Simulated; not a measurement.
# What other settings do to the phonons of SrLiH3 (model cell, started as cubic perovskite with Sr in the octahedra), part 2 of 2

Which inputs matter for the phonons of SrLiH3 (model cell, started as cubic perovskite with Sr in the octahedra), and which break the run?

DFT PBEsol, scalar-relativistic, plane waves, PAW.

So far, highest frequency on the path or at a solved wavevector (cm⁻¹): step 3 (the dispersion) 1389.

The structure was built from a prototype and need not be the compound's stable phase.

## Step 4: Test: a typed displacement of 0.3 Å

The change under test: a typed displacement of 0.3 Å. A short step drowns in force noise and a long one picks up anharmonic terms. Against the base run the input also has finite displacements, to which this key belongs, in place of linear response, in the unit cell, no typed dielectric and Born tensors and a cap on SCF iterations.

File input.yaml:

```yaml
crystal:
  lattice:
    - [4.5923772974, 0.0, 0.0]
    - [0.0, 4.5923772974, 0.0]
    - [0.0, 0.0, 4.5923772974]
  atoms:
    - { symbol: Li, position: [0.0, 0.0, 0.0] }
    - { symbol: Sr, position: [0.5, 0.5, 0.5] }
    - { symbol: H, position: [0.5, 0.5, 0.0] }
    - { symbol: H, position: [0.5, 0.0, 0.5] }
    - { symbol: H, position: [0.0, 0.5, 0.5] }
kpoints:
  mp_grid: { grid: [8, 8, 8] }
hamiltonian:
  xc: pbesol
scf:
  occupations: { method: fixed }
  max_iter: 50
output:
  eigenvalues: true
phonons:
  method: fd
  supercell: [1, 1, 1]
  amplitude: 0.3
```

The run is started by

```
dft run input.yaml --threads 8 --pin off --max-ram 14336MiB --backend cpu --events-out ev --progress --plain --runs-dir out
```

Numbers of over 12 decimals in the logs are rounded to 6 here.

The log of the run:

```text
[...]
Crystal: 5 atoms, lattice volume = 96.853 Å³
Basis set: ecut = 420 eV, 1863 PW (Γ), exchange–correlation on 64×64×64 points (8 copies of the dense FFT grid, shifted against one another)
Bands: 13, of which v1, the nominal top of the filled ones, is band 8 counted from 1 (7 counted from 0)
Symmetry: 48 space group operations
k-points: 35 of 512
[...]
SCF iter   1: F=—  HF=-3742.326045 eV  |F-HF|=—  |Δ(HF+E_count)|=         —  Δρ=6.19e-3  dr2=3.58e-2  ethr=1.77e-3  ⟨swp⟩=5.3  Hψ=2631  notcnv=0  defer=66
[...]
SCF iter   7: F=-3742.316088 eV  HF=-3742.316088 eV  |F-HF|=1.93e-10  |Δ(HF+E_count)|=   3.46e-9  Δρ=6.04e-7  dr2=3.66e-10  ethr=6.25e-12  ⟨swp⟩=11.9  Hψ=3152  notcnv=0
SCF 1 converged in 7 iterations: F = -3742.316088 eV  dr2 = 3.66e-10
[...]
WARN: the harmonic batch is taken at displacements of 0.15 Å and a dr2 threshold of 1.0e-9 eV from here on, in place of the typed 0.3 Å and 1.0e-9 eV, a step that its levels, its solves or its constants may not bear out (scf.occupations.method, Limitations)
SCF iter   1: F=—  HF=-3742.326045 eV  |F-HF|=—  |Δ(HF+E_count)|=         —  Δρ=6.19e-3  dr2=3.58e-2  ethr=1.77e-3  ⟨swp⟩=5.3  Hψ=2631  notcnv=0  defer=66
[...]
SCF iter   7: F=-3742.316088 eV  HF=-3742.316088 eV  |F-HF|=1.93e-10  |Δ(HF+E_count)|=   3.46e-9  Δρ=6.04e-7  dr2=3.66e-10  ethr=6.25e-12  ⟨swp⟩=11.9  Hψ=3152  notcnv=0
SCF 2 converged in 7 iterations: F = -3742.316088 eV  dr2 = 3.66e-10
Symmetry: 6 space group operations
k-points: 65 of 512 (time reversal used)
[...]
iter 1 solved again at ethr=1.29e-5 eV; its pass at ethr=3.10e-3 eV (dr2=2.07e-3 eV) is discarded
[...]
SCF iter   7: F=-3742.322230 eV  HF=-3742.322230 eV  |F-HF|=1.00e-11  |Δ(HF+E_count)|=  2.90e-10  Δρ=7.95e-8  dr2=8.85e-12  ethr=1.00e-12  ⟨swp⟩=5.0  Hψ=2842  notcnv=0
SCF 3 converged in 7 iterations: F = -3742.322230 eV  dr2 = 8.85e-12
[...]
SCF iter   8: F=-3742.239933 eV  HF=-3742.239933 eV  |F-HF|=1.73e-11  |Δ(HF+E_count)|=  6.74e-10  Δρ=1.57e-7  dr2=2.45e-11  ethr=1.00e-12  ⟨swp⟩=5.0  Hψ=2916  notcnv=0
SCF 4 converged in 8 iterations: F = -3742.239933 eV  dr2 = 2.45e-11
Symmetry: 2 space group operations
k-points: 150 of 512 (time reversal used)
[...]
SCF iter   8: F=-3742.297264 eV  HF=-3742.297264 eV  |F-HF|=3.91e-11  |Δ(HF+E_count)|=  6.82e-10  Δρ=1.67e-7  dr2=4.18e-11  ethr=1.00e-12  ⟨swp⟩=5.4  Hψ=6938  notcnv=0
SCF 5 converged in 8 iterations: F = -3742.297264 eV  dr2 = 4.18e-11
the harmonic batch is solved at displacements of 0.075 Å and a dr2 threshold of 1.0e-9 eV too, to whose constants those of 0.15 Å and 1.0e-9 eV are held (scf.occupations.method, Limitations)
SCF iter   1: F=—  HF=-3742.326045 eV  |F-HF|=—  |Δ(HF+E_count)|=         —  Δρ=6.19e-3  dr2=3.58e-2  ethr=1.77e-3  ⟨swp⟩=5.3  Hψ=2631  notcnv=0  defer=66
[...]
SCF iter   7: F=-3742.316088 eV  HF=-3742.316088 eV  |F-HF|=1.93e-10  |Δ(HF+E_count)|=   3.46e-9  Δρ=6.04e-7  dr2=3.66e-10  ethr=6.25e-12  ⟨swp⟩=11.9  Hψ=3152  notcnv=0
SCF 6 converged in 7 iterations: F = -3742.316088 eV  dr2 = 3.66e-10
[...]
SCF iter   6: F=-3742.317630 eV  HF=-3742.317630 eV  |F-HF|=1.11e-10  |Δ(HF+E_count)|=   1.88e-9  Δρ=2.49e-7  dr2=8.01e-11  ethr=1.00e-12  ⟨swp⟩=5.9  Hψ=3238  notcnv=0
SCF 7 converged in 6 iterations: F = -3742.317630 eV  dr2 = 8.01e-11
[...]
SCF iter   8: F=-3742.296983 eV  HF=-3742.296983 eV  |F-HF|=2.73e-12  |Δ(HF+E_count)|=  1.27e-10  Δρ=4.57e-8  dr2=2.08e-12  ethr=1.00e-12  ⟨swp⟩=4.9  Hψ=2749  notcnv=0
SCF 8 converged in 8 iterations: F = -3742.296983 eV  dr2 = 2.08e-12
[...]
SCF iter   8: F=-3742.311360 eV  HF=-3742.311360 eV  |F-HF|=5.91e-12  |Δ(HF+E_count)|=  1.13e-10  Δρ=7.68e-8  dr2=7.88e-12  ethr=1.00e-12  ⟨swp⟩=5.0  Hψ=6534  notcnv=0
SCF 9 converged in 8 iterations: F = -3742.311360 eV  dr2 = 7.88e-12
the harmonic batch is taken at displacements of 0.075 Å and a dr2 threshold of 1.0e-9 eV from here on, in place of 0.15 Å and 1.0e-9 eV, a step that its levels, its solves or its constants may not bear out (scf.occupations.method, Limitations); of what is allowed (1 % of a squared frequency or a pattern's product, and what the solves leave) the two part by 3.15
[...]
SCF iter   1: F=—  HF=-3742.326045 eV  |F-HF|=—  |Δ(HF+E_count)|=         —  Δρ=6.19e-3  dr2=3.58e-2  ethr=1.77e-3  ⟨swp⟩=5.3  Hψ=2631  notcnv=0  defer=66
[...]
SCF iter   7: F=-3742.316088 eV  HF=-3742.316088 eV  |F-HF|=1.93e-10  |Δ(HF+E_count)|=   3.46e-9  Δρ=6.04e-7  dr2=3.66e-10  ethr=6.25e-12  ⟨swp⟩=11.9  Hψ=3152  notcnv=0
SCF 10 converged in 7 iterations: F = -3742.316088 eV  dr2 = 3.66e-10
[...]
SCF iter   6: F=-3742.316474 eV  HF=-3742.316474 eV  |F-HF|=2.86e-11  |Δ(HF+E_count)|=  4.29e-10  Δρ=1.38e-7  dr2=2.05e-11  ethr=1.00e-12  ⟨swp⟩=5.0  Hψ=2859  notcnv=0
SCF 11 converged in 6 iterations: F = -3742.316474 eV  dr2 = 2.05e-11
[...]
SCF iter   7: F=-3742.311308 eV  HF=-3742.311308 eV  |F-HF|=1.27e-11  |Δ(HF+E_count)|=  2.97e-10  Δρ=1.32e-7  dr2=1.88e-11  ethr=1.00e-12  ⟨swp⟩=5.0  Hψ=2833  notcnv=0
SCF 12 converged in 7 iterations: F = -3742.311308 eV  dr2 = 1.88e-11
[...]
SCF iter   7: F=-3742.314905 eV  HF=-3742.314905 eV  |F-HF|=1.91e-11  |Δ(HF+E_count)|=  6.88e-10  Δρ=1.62e-7  dr2=3.30e-11  ethr=1.00e-12  ⟨swp⟩=5.1  Hψ=6747  notcnv=0
SCF 13 converged in 7 iterations: F = -3742.314905 eV  dr2 = 3.30e-11
[...]
SCF converged after 7 iterations
Free energy (F): -3742.316088 eV
[...]
Internal energy: -3742.316088 eV  (E = F + TS)
E sigma→0 (E₀):  -3742.316088 eV
Fermi energy:    0.729300 eV
[...]
--- Band table (eV; the first three rows and the last of 35) ---
  k-point 0: bands = [... 4 lower, -14.1340, -2.5207, -0.2758, -0.2758, 5.8724, 5.8724, 5.8724, 6.0194, ... 1 higher]
  k-point 1: bands = [... 4 lower, -14.1332, -2.4134, -0.2554, -0.2341, 5.1913, 5.7674, 5.7674, 6.6098, ... 1 higher]
  k-point 2: bands = [... 4 lower, -14.1311, -2.1334, -0.2050, -0.1607, 4.6624, 5.5419, 5.5419, 6.9526, ... 1 higher]
  k-point 34: bands = [... 4 lower, -14.2435, 0.7293, 0.7293, 0.7293, 2.9950, 2.9950, 2.9950, 5.1768, ... 1 higher]
--- Phonons: 3 displaced members + reference (amplitude 0.0375 Å, Σ member SCF iterations 20) ---
  symmetry images taken by strict's conditions (phonons.symmetry_images: auto; settled by no image being taken that strict refuses)
  ASR residual: 5.064e-4 → 0.000e0 eV/Å²; symmetrization residual: 6.524e-4 eV/Å²
  largest component of a force at the reference: 3.2e-30 eV/Å
  ASR residual per site (eV/Å²): 1.43e-4 1.11e-4 5.06e-4 5.06e-4 5.06e-4
[...]
```

Run time: 11 s. Hardware: 8 threads of Arm Neoverse V2, shared host; peak memory 0.59 GiB.

This step gave:

```
sum-rule residual before enforcement : 5.06e-4 eV/Å²
lowest optical zone-centre mode      : -421.6 cm⁻¹
```

Without the LO-TO term. Patterns of degenerate modes are one choice out of their space. The modes at Γ (shares of kinetic energy by element, %) (negative means imaginary):

| mode | frequency (cm⁻¹) | symmetry | Li % | Sr % | H % |
| --- | --- | --- | --- | --- | --- |
| 1 | -421.6 | T2u | 0 | 0 | 100 |
| 2 | -421.6 | T2u | 0 | 0 | 100 |
| 3 | -421.6 | T2u | 0 | 0 | 100 |
| 4 | -419.3 | T1u | 32 | 0 | 68 |
| 5 | -419.3 | T1u | 32 | 0 | 68 |
| 6 | -419.3 | T1u | 32 | 0 | 68 |
| 7 | 0.0 | acoustic | 7 | 90 | 3 |
| 8 | 0.0 | acoustic | 7 | 90 | 3 |
| 9 | 0.0 | acoustic | 7 | 90 | 3 |
| 10 | 241.2 | T1u | 61 | 9 | 30 |
| 11 | 241.2 | T1u | 61 | 9 | 30 |
| 12 | 241.2 | T1u | 61 | 9 | 30 |
| 13 | 1287.1 | T1u | 0 | 1 | 99 |
| 14 | 1287.1 | T1u | 0 | 1 | 99 |
| 15 | 1287.1 | T1u | 0 | 1 | 99 |

With finite displacements and a typed displacement of 0.3 Å in place of linear response, the modes at Γ move by up to 0.6 cm⁻¹. The program judged the typed step too long and went on with 0.0375 Å, as its log says.

## Step 5: Test: listed wavevectors

The change under test: listed wavevectors. Wavevectors can be solved one by one, with no interpolation. Against the base run the input also has no typed dielectric and Born tensors.

input.yaml: that of step 4 with these lines changed.

```diff
@@ -17,3 +17,2 @@
   occupations: { method: fixed }
-  max_iter: 50
 output:
@@ -21,4 +20,3 @@
 phonons:
-  method: fd
-  supercell: [1, 1, 1]
-  amplitude: 0.3
+  method: dfpt
+  qpoints: [[0.5, 0, 0], [0.5, 0.5, 0], [0.25, 0, 0]]
```

The log of the run:

```text
[...]
Crystal: 5 atoms, lattice volume = 96.853 Å³
Basis set: ecut = 420 eV, 1863 PW (Γ), exchange–correlation on 64×64×64 points (8 copies of the dense FFT grid, shifted against one another)
Bands: 13, of which v1, the nominal top of the filled ones, is band 8 counted from 1 (7 counted from 0)
Symmetry: 48 space group operations
k-points: 35 of 512
[...]
SCF iter   1: F=—  HF=-3742.326067 eV  |F-HF|=—  |Δ(HF+E_count)|=         —  Δρ=6.18e-3  dr2=3.57e-2  ethr=1.77e-3  ⟨swp⟩=5.3  Hψ=2630  notcnv=0  defer=66
[...]
SCF iter   8: F=-3742.316088 eV  HF=-3742.316088 eV  |F-HF|=3.64e-12  |Δ(HF+E_count)|=  2.35e-10  Δρ=1.14e-7  dr2=9.73e-12  ethr=1.00e-12  ⟨swp⟩=11.9  Hψ=3753  notcnv=0
SCF 1 converged in 8 iterations: F = -3742.316088 eV  dr2 = 9.73e-12
[...]
SCF converged after 8 iterations
Free energy (F): -3742.316088 eV
[...]
Internal energy: -3742.316088 eV  (E = F + TS)
E sigma→0 (E₀):  -3742.316088 eV
Fermi energy:    0.729304 eV
[...]
--- Band table (eV; the first three rows and the last of 35) ---
  k-point 0: bands = [... 4 lower, -14.1340, -2.5207, -0.2758, -0.2758, 5.8724, 5.8724, 5.8724, 6.0194, ... 1 higher]
  k-point 1: bands = [... 4 lower, -14.1332, -2.4134, -0.2554, -0.2341, 5.1913, 5.7674, 5.7674, 6.6098, ... 1 higher]
  k-point 2: bands = [... 4 lower, -14.1311, -2.1334, -0.2050, -0.1607, 4.6624, 5.5419, 5.5419, 6.9526, ... 1 higher]
  k-point 34: bands = [... 4 lower, -14.2435, 0.7293, 0.7293, 0.7293, 2.9950, 2.9950, 2.9950, 5.1768, ... 1 higher]
[...]
ASR residual: 7.769e-5 → 0.000e0 eV/Å²; symmetrization residual: 2.796e-7 eV/Å²
  ASR residual per site (eV/Å²): 4.73e-7 7.77e-5 2.79e-5 2.79e-5 2.79e-5
[...]
non-analytic LO–TO correction: not included (Born effective charges unavailable; polar crystals: no LO–TO splitting at Γ)
--- Phonons (arbitrary-q DFPT): 3 explicit q-points ---
  q = [0.5, 0, 0] (9 solved perturbations in 975 linear systems a pass and spin channel, the states on 125 of 512 k-point pairs; hermiticity 8.49e-8, symmetrization 4.36e-8): -396.74 -396.74 -346.97 -346.97 -295.01 71.30 71.30 115.64 161.89 174.42 174.42 452.40 1286.42 1286.42 1362.59
[...]
```

Wall time 33 s (8 threads); peak memory 0.84 GiB.

Numbers from this step:

* sum-rule residual before enforcement: 7.77e-5 eV/Å²
* lowest optical zone-centre mode: -421.0 cm⁻¹

Frequencies (cm⁻¹) solved at each listed wavevector; negative means imaginary. Points related by symmetry give equal rows. Frequencies by wavevector, by row:

| q in reciprocal lattice units | mode 1 | mode 2 | mode 3 | mode 4 | mode 13 | mode 14 | mode 15 |
| --- | --- | --- | --- | --- | --- | --- | --- |
| 0.5 0 0 | -396.7 | -396.7 | -347 | -347 | 1286 | 1286 | 1363 |
| 0.5 0.5 0 | -553.4 | -361.6 | -361.6 | -282.2 | 1286 | 1307 | 1376 |
| 0.25 0 0 | -409.6 | -409.6 | -380.7 | -380.7 | 1287 | 1287 | 1351 |

Without the LO-TO term. Patterns of degenerate modes are one choice out of their space. The modes at Γ (shares of kinetic energy by element, %) (negative means imaginary):

| mode | frequency (cm⁻¹) | symmetry | Li % | Sr % | H % |
| --- | --- | --- | --- | --- | --- |
| 1 | -421.0 | T2u | 0 | 0 | 100 |
| 2 | -421.0 | T2u | 0 | 0 | 100 |
| 3 | -421.0 | T2u | 0 | 0 | 100 |
| 4 | -418.9 | T1u | 32 | 0 | 67 |
| 5 | -418.9 | T1u | 32 | 0 | 67 |
| 6 | -418.9 | T1u | 32 | 0 | 67 |
| 7 | 0.0 | acoustic | 7 | 90 | 3 |
| 8 | 0.0 | acoustic | 7 | 90 | 3 |
| 9 | 0.0 | acoustic | 7 | 90 | 3 |
| 10 | 241.6 | T1u | 60 | 9 | 30 |
| 11 | 241.6 | T1u | 60 | 9 | 30 |
| 12 | 241.6 | T1u | 60 | 9 | 30 |
| 13 | 1287.2 | T1u | 0 | 1 | 99 |
| 14 | 1287.2 | T1u | 0 | 1 | 99 |
| 15 | 1287.2 | T1u | 0 | 1 | 99 |

Solved one by one, the lowest modes are -396.7 cm⁻¹ at q = (0.5, 0, 0), -553.4 cm⁻¹ at q = (0.5, 0.5, 0) and -409.6 cm⁻¹ at q = (0.25, 0, 0).

## Step 6: Results

| Property | Result |
| --- | --- |
| highest optical mode at the zone centre (no LO-TO term), base | 1287 cm⁻¹ |
| lowest optical zone-centre mode, base | -421 cm⁻¹ |
| highest optical mode at the zone centre (no LO-TO term), a typed displacement of 0.3 Å | 1287 cm⁻¹ |
| lowest optical zone-centre mode, a typed displacement of 0.3 Å | -422 cm⁻¹ |
| highest optical mode at the zone centre (no LO-TO term), listed wavevectors | 1287 cm⁻¹ |
| lowest optical zone-centre mode, listed wavevectors | -421 cm⁻¹ |

**Reading.** With finite displacements and a typed displacement of 0.3 Å in place of linear response, the modes at Γ move by up to 0.6 cm⁻¹. The program judged the typed step too long and went on with 0.0375 Å, as its log says. Solved one by one, the lowest modes are -396.7 cm⁻¹ at q = (0.5, 0, 0), -553.4 cm⁻¹ at q = (0.5, 0.5, 0) and -409.6 cm⁻¹ at q = (0.25, 0, 0). The base run itself has imaginary modes: it ran to its end, but the structure is not a minimum. The starting cell was built on a prototype and not taken from a measurement, so the phase need not exist. These are harmonic frequencies at zero temperature: anharmonic shifts, linewidths and thermal expansion are left out.

[Logs are printed without paths, hosts, clocks, repeated set-up lines and the standing remarks that a program may print on its own settings, such as how far it seeks lower states.]

[Hosts, paths, dates, database ids (printed as entryN), source tags and the programs' standing remarks are cut or masked in the printed files.]
